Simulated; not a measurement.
# Sc on Pt(100): change of the work function

Aim: the work function of Pt(100) at several coverages of Sc (hollow site), and the dipole that each adsorbate carries.

Method: plane-wave DFT, PBE, built-in PAW, in the first sound run; inputs show where later runs differ.

Most raw output is cut from this account.

### Step 1. The structure

The cell holds 4 atoms: 4 Pt. Cell: a = 2.772 Å, b = 2.772 Å, c = 23.880 Å, α = 90.0°, β = 90.0°, γ = 90.0°. Vacuum lies along c.

### Step 2. The clean slab

The bare slab comes first, as the zero from which every change is counted. The two lowest layers are held at bulk places and the upper ones relax. The dipole correction removes the false field that a one-sided slab makes across the periodic vacuum, so each face gets a flat vacuum level of its own.

input.yaml reads:

```yaml
crystal:
  lattice:
    - [2.7718585823, 0.0, 0.0]
    - [0.0, 2.7718585823, 0.0]
    - [0.0, 0.0, 23.88]
  atoms:
    - { symbol: Pt, position: [0.5, 0.5, 0.3768844221] }
    - { symbol: Pt, position: [0.0, 0.0, 0.458961474] }
    - { symbol: Pt, position: [0.5, 0.5, 0.541038526] }
    - { symbol: Pt, position: [0.0, 0.0, 0.6231155779] }
kpoints:
  mp_grid: { grid: [11, 11, 1] }
hamiltonian:
  xc: pbe
scf:
  occupations: { method: fermi_dirac, width: 0.1 }
  convergence: { dr2_threshold: 1.0e-08 }
efield:
  axis: 3
  dipole_correction: true
  ramp_position: 0.97
  ramp_width: 0.06
relax:
  f_tol: 0.02
  max_steps: 60
  constraints: [{ sites: [0, 1] }]
output:
  write_potential: true
  write_density: true
  volumetric_format: npy
```

Run with:

```console
dft run input.yaml --threads 4 --pin off --max-ram 12288MiB --backend cpu --events-out ev --progress --plain --runs-dir out
```

Elapsed: 15 s, on 4 threads of Intel Xeon Platinum 8259CL at 2.50GHz (Skylake/Cascade Lake), shared host; peak memory 0.6 GiB.

Step by step:

| step | energy less that of the first step (eV) | largest force component (eV/Å) |
| --- | --- | --- |
| 1 | 0.0000 | 0.2324 |
| 2 | 0.0005 | 0.1978 |
| 3 | -0.0063 | 0.0171 |

Relaxation step 2 was tried and not accepted.

The run keeps the 8 symmetry operations that it works with, so distortions that break them were not tested.

The atoms that moved most (Å):

| atom | dx | dy | dz | length |
| --- | --- | --- | --- | --- |
| Pt4 | 0.000 | 0.000 | 0.046 | 0.046 |
| Pt3 | 0.000 | 0.000 | 0.039 | 0.039 |

Final coordinates:

```xyz
4
Lattice="2.7719 0.0000 0.0000 0.0000 2.7719 0.0000 0.0000 0.0000 23.8800" Properties=species:S:1:pos:R:3
Pt    1.3859    1.3859    9.0000
Pt    0.0000    0.0000   10.9600
Pt    1.3859    1.3859   12.9589
Pt    0.0000    0.0000   14.9264
```

This step gave:

| Item | Value |
| --- | --- |
| energy at zero smearing | -50090.3163 eV |
| work function, upper face | 5.647 eV |
| dipole along the normal | -7.80e-5 e·Å |

Running mean over 1.96 Å of the planar mean; the ramp of the sawtooth is left out. The electron's electrostatic potential energy less the Fermi level by z:

| z (Å) | electron's electrostatic potential energy less the Fermi level (eV) |
| --- | --- |
| 3.0 | 5.65 |
| 3.5 | 5.65 |
| 4.0 | 5.65 |
| 4.5 | 5.64 |
| 5.0 | 5.64 |
| 5.5 | 5.64 |
| 6.0 | 5.60 |
| 6.5 | 5.48 |
| 7.0 | 4.95 |
| 7.5 | 2.58 |
| 8.0 | -3.04 |
| 8.5 | -8.80 |
| 9.0 | -11.3 |
| 9.5 | -11.8 |
| 10.0 | -12.0 |
| 10.5 | -12.1 |
| 11.0 | -12.1 |
| 11.5 | -11.9 |
| 12.0 | -11.8 |
| 12.5 | -12.0 |
| 13.0 | -12.1 |
| 13.5 | -12.0 |
| 14.0 | -11.9 |
| 14.5 | -11.7 |
| 15.0 | -11.1 |
| 15.5 | -8.09 |
| 16.0 | -2.09 |
| 16.5 | 3.14 |
| 17.0 | 5.08 |
| 17.5 | 5.51 |
| 18.0 | 5.61 |
| 18.5 | 5.64 |
| 19.0 | 5.65 |
| 19.5 | 5.65 |
| 20.0 | 5.65 |
| 20.5 | 5.65 |

The relaxation took 3 steps and lowered the energy by 0.0063 eV; the largest force on the free atoms ends at 0.017 eV/Å.

The work function of the upper face is 5.65 eV.

### Step 3. Adsorbate added, k-mesh 4×4×1, coverage 0.111 ML

System of this step: Sc/Pt(100). The cell holds 37 atoms: 36 Pt and 1 Sc. Its edges and angles: a = 8.316 Å, b = 8.316 Å, c = 26.472 Å, α = 90.0°, β = 90.0°, γ = 90.0°. Vacuum lies along c.

The clean slab as it ended is repeated in the plane and the adsorbate is set on one face; the cell's size fixes the coverage, and the k-mesh shrinks with it to keep the sampling density about even. Adsorbate and upper layers relax, since the dipole depends on the height.

input.yaml reads:

```yaml
crystal:
  lattice:
    - [8.3155757469, 0.0, 0.0]
    - [0.0, 8.3155757469, 0.0]
    - [0.0, 0.0, 26.47235771]
  atoms:
    - { symbol: Pt, position: [0.1666666667, 0.1666666667, 0.3399772736] }
    - { symbol: Pt, position: [0.0, 0.0, 0.4140167687] }
    - { symbol: Pt, position: [0.1666666667, 0.1666666667, 0.4895246803] }
    - { symbol: Pt, position: [0.0, 0.0, 0.5638495075] }
    - { symbol: Pt, position: [0.1666666667, 0.5, 0.3399772736] }
    - { symbol: Pt, position: [0.0, 0.3333333333, 0.4140167687] }
    - { symbol: Pt, position: [0.1666666667, 0.5, 0.4895246803] }
    - { symbol: Pt, position: [0.0, 0.3333333333, 0.5638495075] }
[... 25 atom lines left out ...]
    - { symbol: Pt, position: [0.6666666667, 0.6666666667, 0.4140167687] }
    - { symbol: Pt, position: [0.8333333333, 0.8333333333, 0.4895246803] }
    - { symbol: Pt, position: [0.6666666667, 0.6666666667, 0.5638495075] }
    - { symbol: Sc, position: [0.1666666667, 0.1666666667, 0.6600227264] }
kpoints:
  mp_grid: { grid: [4, 4, 1] }
hamiltonian:
  xc: pbe
scf:
  occupations: { method: fermi_dirac, width: 0.1 }
  convergence: { dr2_threshold: 1.0e-08 }
efield:
  axis: 3
  dipole_correction: true
  ramp_position: 0.97
  ramp_width: 0.06
relax:
  f_tol: 0.02
  max_steps: 60
  constraints:
    - { sites: [0, 1, 4, 5, 8, 9, 12, 13, 16, 17, 20, 21, 24, 25, 28, 29, 32, 33] }
output:
  bader: true
  write_potential: true
  write_density: true
  volumetric_format: npy
```

Elapsed: 17 min, on 4 threads; peak memory 9.2 GiB; 68 min of CPU time.

Step by step:

| step | energy less that of the first step (eV) | largest force component (eV/Å) |
| --- | --- | --- |
| 1 | 0.0000 | 4.0663 |
| 2 | -1.0432 | 4.1536 |
| 3 | -1.9708 | 3.4731 |
| 4 | -2.5843 | 1.7981 |
| 5 | -2.7984 | 0.4524 |
| 6 | -2.8090 | 0.1231 |
| 7 | -2.8113 | 0.0031 |

Forces are held to the 8 operations that the run works with; a distortion that breaks them can't arise in this run.

The atoms that moved most (Å):

| atom | dx | dy | dz | length |
| --- | --- | --- | --- | --- |
| Sc37 | 0.000 | 0.000 | -0.815 | 0.815 |
| Pt20 | 0.033 | 0.033 | 0.124 | 0.132 |
| Pt16 | 0.033 | -0.033 | 0.124 | 0.132 |
| Pt8 | -0.033 | 0.033 | 0.124 | 0.132 |
| Pt4 | -0.033 | -0.033 | 0.124 | 0.132 |
| Pt3 | 0.000 | 0.000 | 0.060 | 0.060 |
| Pt27 | 0.011 | 0.000 | 0.020 | 0.023 |
| Pt11 | 0.000 | 0.011 | 0.020 | 0.023 |

Final coordinates:

```cif
data_structure
_symmetry_space_group_name_H-M 'P 1'
_symmetry_Int_Tables_number 1
_cell_length_a 8.3156
_cell_length_b 8.3156
_cell_length_c 26.4724
_cell_angle_alpha 90.000
_cell_angle_beta 90.000
_cell_angle_gamma 90.000
_cell_volume 1830.53
loop_
_atom_site_label
_atom_site_type_symbol
_atom_site_fract_x
_atom_site_fract_y
_atom_site_fract_z
_atom_site_occupancy
Pt1 Pt 0.16667 0.16667 0.33998 1
Pt2 Pt 0.00000 0.00000 0.41402 1
Pt3 Pt 0.16667 0.16667 0.49178 1
Pt4 Pt 0.99598 0.99598 0.56853 1
Pt5 Pt 0.16667 0.50000 0.33998 1
Pt6 Pt 0.00000 0.33333 0.41402 1
Pt7 Pt 0.16667 0.49865 0.49028 1
Pt8 Pt 0.99598 0.33735 0.56853 1
Pt9 Pt 0.16667 0.83333 0.33998 1
Pt10 Pt 0.00000 0.66667 0.41402 1
Pt11 Pt 0.16667 0.83469 0.49028 1
Pt12 Pt 0.99924 0.66667 0.56432 1
Pt13 Pt 0.50000 0.16667 0.33998 1
Pt14 Pt 0.33333 0.00000 0.41402 1
Pt15 Pt 0.49865 0.16667 0.49028 1
Pt16 Pt 0.33735 0.99598 0.56853 1
Pt17 Pt 0.50000 0.50000 0.33998 1
Pt18 Pt 0.33333 0.33333 0.41402 1
Pt19 Pt 0.49975 0.49975 0.48939 1
Pt20 Pt 0.33735 0.33735 0.56853 1
Pt21 Pt 0.50000 0.83333 0.33998 1
Pt22 Pt 0.33333 0.66667 0.41402 1
Pt23 Pt 0.49975 0.83359 0.48939 1
Pt24 Pt 0.33409 0.66667 0.56432 1
Pt25 Pt 0.83333 0.16667 0.33998 1
Pt26 Pt 0.66667 0.00000 0.41402 1
Pt27 Pt 0.83469 0.16667 0.49028 1
Pt28 Pt 0.66667 0.99924 0.56432 1
Pt29 Pt 0.83333 0.50000 0.33998 1
Pt30 Pt 0.66667 0.33333 0.41402 1
Pt31 Pt 0.83359 0.49975 0.48939 1
Pt32 Pt 0.66667 0.33409 0.56432 1
Pt33 Pt 0.83333 0.83333 0.33998 1
Pt34 Pt 0.66667 0.66667 0.41402 1
Pt35 Pt 0.83359 0.83359 0.48939 1
Pt36 Pt 0.66667 0.66667 0.56424 1
Sc37 Sc 0.16667 0.16667 0.62924 1
```

This step gave:

* energy at zero smearing: -452951.9484 eV
* work function, upper face: 3.834 eV
* work function, lower face: 5.668 eV
* dipole along the normal: 0.7009 e·Å
* step between the vacuum levels: -1.834 eV

Running mean over 1.96 Å of the planar mean; the ramp of the sawtooth is left out. Electron's electrostatic potential energy less the Fermi level against z:

| z (Å) | electron's electrostatic potential energy less the Fermi level (eV) |
| --- | --- |
| 3.5 | 5.67 |
| 4.0 | 5.67 |
| 4.5 | 5.67 |
| 5.0 | 5.67 |
| 5.5 | 5.66 |
| 6.0 | 5.63 |
| 6.5 | 5.50 |
| 7.0 | 4.96 |
| 7.5 | 2.63 |
| 8.0 | -3.02 |
| 8.5 | -8.77 |
| 9.0 | -11.3 |
| 9.5 | -11.8 |
| 10.0 | -12.0 |
| 10.5 | -12.1 |
| 11.0 | -12.1 |
| 11.5 | -11.8 |
| 12.0 | -11.6 |
| 12.5 | -11.8 |
| 13.0 | -12.0 |
| 13.5 | -11.6 |
| 14.0 | -11.3 |
| 14.5 | -11.4 |
| 15.0 | -11.3 |
| 15.5 | -9.22 |
| 16.0 | -4.15 |
| 16.5 | 0.812 |
| 17.0 | 2.75 |
| 17.5 | 3.26 |
| 18.0 | 3.60 |
| 18.5 | 3.77 |
| 19.0 | 3.82 |
| 19.5 | 3.83 |
| 20.0 | 3.83 |
| 20.5 | 3.83 |
| 21.0 | 3.83 |
| 21.5 | 3.83 |
| 22.0 | 3.83 |
| 22.5 | 3.83 |
| 23.0 | 3.83 |

The relaxation took 7 steps and lowered the energy by 2.8 eV; the largest force on the free atoms ends at 0.0031 eV/Å.

The covered face has 3.83 eV, -1.81 eV against the clean one; the bare back face has moved by +0.02 eV, a measure of how thin the slab is.

### Step 4. The covered slab, k-mesh 6×6×1, coverage 0.25 ML

System of this step: Sc/Pt(100). The cell holds 17 atoms: 16 Pt and 1 Sc. Cell: a = 5.544 Å, b = 5.544 Å, c = 26.472 Å, α = 90.0°, β = 90.0°, γ = 90.0°. Vacuum lies along c.

Another coverage, to see how the dipoles act on each other as their distance changes.

input.yaml reads:

```yaml
crystal:
  lattice:
    - [5.5437171646, 0.0, 0.0]
    - [0.0, 5.5437171646, 0.0]
    - [0.0, 0.0, 26.47235771]
  atoms:
    - { symbol: Pt, position: [0.25, 0.25, 0.3399772736] }
    - { symbol: Pt, position: [0.0, 0.0, 0.4140167687] }
    - { symbol: Pt, position: [0.25, 0.25, 0.4895246803] }
    - { symbol: Pt, position: [0.0, 0.0, 0.5638495075] }
    - { symbol: Pt, position: [0.25, 0.75, 0.3399772736] }
    - { symbol: Pt, position: [0.0, 0.5, 0.4140167687] }
    - { symbol: Pt, position: [0.25, 0.75, 0.4895246803] }
    - { symbol: Pt, position: [0.0, 0.5, 0.5638495075] }
    - { symbol: Pt, position: [0.75, 0.25, 0.3399772736] }
    - { symbol: Pt, position: [0.5, 0.0, 0.4140167687] }
    - { symbol: Pt, position: [0.75, 0.25, 0.4895246803] }
    - { symbol: Pt, position: [0.5, 0.0, 0.5638495075] }
    - { symbol: Pt, position: [0.75, 0.75, 0.3399772736] }
    - { symbol: Pt, position: [0.5, 0.5, 0.4140167687] }
    - { symbol: Pt, position: [0.75, 0.75, 0.4895246803] }
    - { symbol: Pt, position: [0.5, 0.5, 0.5638495075] }
    - { symbol: Sc, position: [0.25, 0.25, 0.6600227264] }
kpoints:
  mp_grid: { grid: [6, 6, 1] }
hamiltonian:
  xc: pbe
scf:
  occupations: { method: fermi_dirac, width: 0.1 }
  convergence: { dr2_threshold: 1.0e-08 }
efield:
  axis: 3
  dipole_correction: true
  ramp_position: 0.97
  ramp_width: 0.06
relax:
  f_tol: 0.02
  max_steps: 60
  constraints: [{ sites: [0, 1, 4, 5, 8, 9, 12, 13] }]
output:
  bader: true
  dos: { projected: true, e_range: [-8, 4] }
  write_potential: true
  write_density: true
  volumetric_format: npy
  elf: true
```

The job ended after 5.5 min (4 threads; peak memory 3.8 GiB).

The steps of the relaxation:

| step | energy less that of the first step (eV) | largest force component (eV/Å) |
| --- | --- | --- |
| 1 | 0.0000 | 3.8460 |
| 2 | -1.0128 | 3.9748 |
| 3 | -1.9045 | 3.3859 |
| 4 | -2.5039 | 1.8723 |
| 5 | -2.7198 | 0.4420 |
| 6 | -2.7526 | 0.0675 |
| 7 | -2.7535 | 0.0291 |
| 8 | -2.7539 | 0.0018 |

Forces are held to the 8 operations that the run works with; a distortion that breaks them can't arise in this run.

The atoms that moved most (Å):

| atom | dx | dy | dz | length |
| --- | --- | --- | --- | --- |
| Sc17 | 0.000 | 0.000 | -0.824 | 0.824 |
| Pt16 | 0.029 | 0.029 | 0.120 | 0.127 |
| Pt12 | 0.029 | -0.029 | 0.120 | 0.127 |
| Pt8 | -0.029 | 0.029 | 0.120 | 0.127 |
| Pt4 | -0.029 | -0.029 | 0.120 | 0.127 |
| Pt3 | 0.000 | 0.000 | 0.046 | 0.046 |
| Pt7 | 0.000 | 0.000 | 0.025 | 0.025 |
| Pt11 | 0.000 | 0.000 | 0.025 | 0.025 |

Final coordinates:

```cif
data_structure
_symmetry_space_group_name_H-M 'P 1'
_symmetry_Int_Tables_number 1
_cell_length_a 5.5437
_cell_length_b 5.5437
_cell_length_c 26.4724
_cell_angle_alpha 90.000
_cell_angle_beta 90.000
_cell_angle_gamma 90.000
_cell_volume 813.57
loop_
_atom_site_label
_atom_site_type_symbol
_atom_site_fract_x
_atom_site_fract_y
_atom_site_fract_z
_atom_site_occupancy
Pt1 Pt 0.25000 0.25000 0.33998 1
Pt2 Pt 0.00000 0.00000 0.41402 1
Pt3 Pt 0.25000 0.25000 0.49127 1
Pt4 Pt 0.99473 0.99473 0.56837 1
Pt5 Pt 0.25000 0.75000 0.33998 1
Pt6 Pt 0.00000 0.50000 0.41402 1
Pt7 Pt 0.25000 0.75000 0.49048 1
Pt8 Pt 0.99473 0.50527 0.56837 1
Pt9 Pt 0.75000 0.25000 0.33998 1
Pt10 Pt 0.50000 0.00000 0.41402 1
Pt11 Pt 0.75000 0.25000 0.49048 1
Pt12 Pt 0.50527 0.99473 0.56837 1
Pt13 Pt 0.75000 0.75000 0.33998 1
Pt14 Pt 0.50000 0.50000 0.41402 1
Pt15 Pt 0.75000 0.75000 0.48905 1
Pt16 Pt 0.50527 0.50527 0.56837 1
Sc17 Sc 0.25000 0.25000 0.62889 1
```

Numbers from this step:

| Item | Value |
| --- | --- |
| energy at zero smearing | -202500.0359 eV |
| work function, upper face | 2.429 eV |
| work function, lower face | 5.664 eV |
| dipole along the normal | 0.5495 e·Å |
| step between the vacuum levels | -3.236 eV |

The density of states has structure finer than the step of the table below, so its rows give means over 0.5 eV, whole bins alone (the curve runs from -8 to 1.98 eV). Peaks (eV: height): -3.34: 42.3, -3.10: 53.6, -2.98: 41.1, -2.83: 71.0, -2.08: 42.6, -0.81: 35.5, 0.00: 42.3.

Table of density of states by energy, zero at the Fermi level; means over each step:

| energy (eV) | density of states (states/eV a cell) |
| --- | --- |
| -7.5 | 2.40 |
| -7.0 | 3.91 |
| -6.5 | 9.13 |
| -6.0 | 17.2 |
| -5.5 | 22.8 |
| -5.0 | 18.0 |
| -4.5 | 19.2 |
| -4.0 | 24.1 |
| -3.5 | 26.2 |
| -3.0 | 32.9 |
| -2.5 | 21.5 |
| -2.0 | 29.7 |
| -1.5 | 27.0 |
| -1.0 | 28.4 |
| -0.5 | 27.2 |
| 0.0 | 23.8 |
| 0.5 | 9.79 |
| 1.0 | 8.23 |
| 1.5 | 8.41 |

Projected DOS per atom over height of the atomic layer and energy from the Fermi level. Layers: Pt4 Pt4 Pt4 Pt4 Sc from below.

Values in states/eV, 22 rows by 5 columns, each cell a mean:
```
0.24 0.29 0.23 0.43 5.09
0.22 0.18 0.21 0.24 2.41
0.45 0.33 0.34 0.34 1.47
0.74 0.71 0.74 0.50 0.56
1.76 1.82 1.56 0.95 0.43
2.00 1.69 1.43 1.36 0.50
2.24 1.37 1.45 1.74 0.57
2.08 1.05 1.72 1.94 0.70
1.81 1.15 1.37 1.87 0.74
2.38 1.01 1.37 2.29 0.63
1.51 0.97 0.95 1.91 0.56
2.06 2.27 1.97 2.33 0.46
1.18 1.31 1.55 1.47 0.26
1.17 1.54 1.61 1.73 0.19
1.06 1.15 1.14 1.21 0.08
0.89 1.33 1.23 1.07 0.12
0.99 1.95 1.67 0.99 0.16
0.70 1.69 1.48 0.64 0.11
0.30 0.94 0.85 0.36 0.07
0.17 0.42 0.36 0.18 0.04
0.12 0.26 0.23 0.14 0.03
0.04 0.14 0.13 0.04 0.01
```
Columns: height of the atomic layer (Å) from 9 to 16.6 (not evenly spaced); rows upwards: energy from the Fermi level (eV) from -7.96 to 1.95.

ELF in the ca plane at fractional y = 0.250, with atoms of Pt and Sc within 0.2 Å of it. It is the smooth field of the valence electrons, not physical close to the nuclei.

Values, 8 rows by 16 columns, each cell a mean:
```
0.29 0.35 0.24 0.24 0.26 0.35 0.24 0.26 0.27 0.12 0.05 0.02 0.01 0.00 0.00 0.00
0.46 0.64 0.30 0.15 0.42 0.64 0.29 0.15 0.13 0.08 0.03 0.01 0.00 0.00 0.00 0.00
0.41 0.59 0.28 0.17 0.37 0.59 0.27 0.18 0.17 0.10 0.04 0.01 0.00 0.00 0.00 0.00
0.28 0.29 0.24 0.26 0.25 0.29 0.23 0.28 0.28 0.10 0.05 0.03 0.01 0.00 0.00 0.00
0.29 0.35 0.24 0.24 0.26 0.35 0.23 0.28 0.25 0.25 0.04 0.05 0.02 0.00 0.00 0.00
0.46 0.64 0.30 0.15 0.41 0.65 0.30 0.15 0.45 0.55 0.06 0.05 0.03 0.00 0.00 0.00
0.41 0.59 0.28 0.17 0.37 0.59 0.28 0.19 0.44 0.57 0.05 0.05 0.03 0.00 0.00 0.00
0.28 0.29 0.24 0.25 0.25 0.29 0.23 0.30 0.22 0.12 0.04 0.05 0.02 0.00 0.00 0.00
```
Columns run along c (16.0 Å, from fractional 0.30 to 0.90 of the cell), rows up along a (5.5 Å). Atoms in or near the plane, at fractional coordinates: Pt at (0.34, 0.25), Pt at (0.49, 0.25), Pt at (0.34, 0.75), Pt at (0.49, 0.75), Sc at (0.63, 0.25).

Valence density in the ca plane at fractional y = 0.250, with atoms of Pt and Sc within 0.2 Å of it. It is the smooth field of the valence electrons, not physical close to the nuclei.

Ten steps, logarithmic in the rise over the least value, from '0' (0 e/Å³) to '9' (11 e/Å³), each cell a mean:
```
12343322222223433222222110000000000000000000
24676532222246764322221100000000000000000000
36899742212368997421111000000000000000000000
36999742112369997421111000000000000000000000
26899742212368997421111000000000000000000000
24676432222246764322221100000000000000000000
12333322222223433222222110000000000000000000
12233222332222332222322211000000000000000000
13455322222234553222222343200000000000000000
25788632222257886322223677520000000000000000
36999742112368997421124788730000000000000000
36999742112368997421124788730000000000000000
25788632222247886322223677520000000000000000
13455322222234553222222333200000000000000000
12233222332222332222322211000000000000000000
```
Columns run along c (16.0 Å, from fractional 0.30 to 0.90 of the cell), rows up along a (5.5 Å). Atoms in or near the plane, at fractional coordinates: Pt at (0.34, 0.25), Pt at (0.49, 0.25), Pt at (0.34, 0.75), Pt at (0.49, 0.75), Sc at (0.63, 0.25).

Electrostatic potential energy in the ca plane at fractional y = 0.250, with atoms of Pt and Sc within 0.2 Å of it. With pseudopotentials it is smooth inside the atoms' cores, unlike the true potential.

Ten even steps from '0' (-71 eV) to '9' (9 eV), each cell a mean:
```
99888999999998889999999999999999999999999999
98544799999985447999999999999999999999999999
96100489999961004899999999999999999999999999
85000389999850003899999999999999999999999999
96200489999962004899999999999999999999999999
98645799999986457999999999999999999999999999
99888999999998889999999999999999999999999999
99999999999999999999999999999999999999999999
99767899999997678999999877889999999999999999
97312589999973125899998544689999999999999999
85100389999951003799997301478999999999999999
85100389999951003799997301478999999999999999
97312689999974125899998644689999999999999999
99767899999998678999999877899999999999999999
99999999999999999999999999999999999999999999
```
Columns run along c (16.0 Å, from fractional 0.30 to 0.90 of the cell; values clipped at the 3rd and 97th percentile), rows up along a (5.5 Å). Atoms in or near the plane, at fractional coordinates: Pt at (0.34, 0.25), Pt at (0.49, 0.25), Pt at (0.34, 0.75), Pt at (0.49, 0.75), Sc at (0.63, 0.25).

The relaxation took 8 steps and lowered the energy by 2.8 eV; the largest force on the free atoms ends at 0.0018 eV/Å.

By hand: a sheet of dipoles makes a step −p/(ε₀A) in the electron's potential. With e/ε₀ = 180.95 V·Å, p = 0.5495 e·Å and A = 30.73 Å², that is −180.95 × (0.5495) / 30.73 = -3.236 eV, and the two vacuum levels of the run differ by -3.236 eV.

The covered face has 2.43 eV, -3.22 eV against the clean one; the bare back face has moved by +0.02 eV, a measure of how thin the slab is.

(Continued in part 2 of 2.)

[Logs are printed without paths, hosts, clocks, repeated set-up lines and the standing remarks that a program may print on its own settings, such as how far it seeks lower states.]

[Hosts, paths, dates, database ids (printed as entryN), source tags and the programs' standing remarks are cut or masked in the printed files.]

[Maps of the electrostatic potential energy from the program leave out the sawtooth potential of an applied field or a dipole correction, so their vacuum need not be flat; planar profiles and work functions include it.]
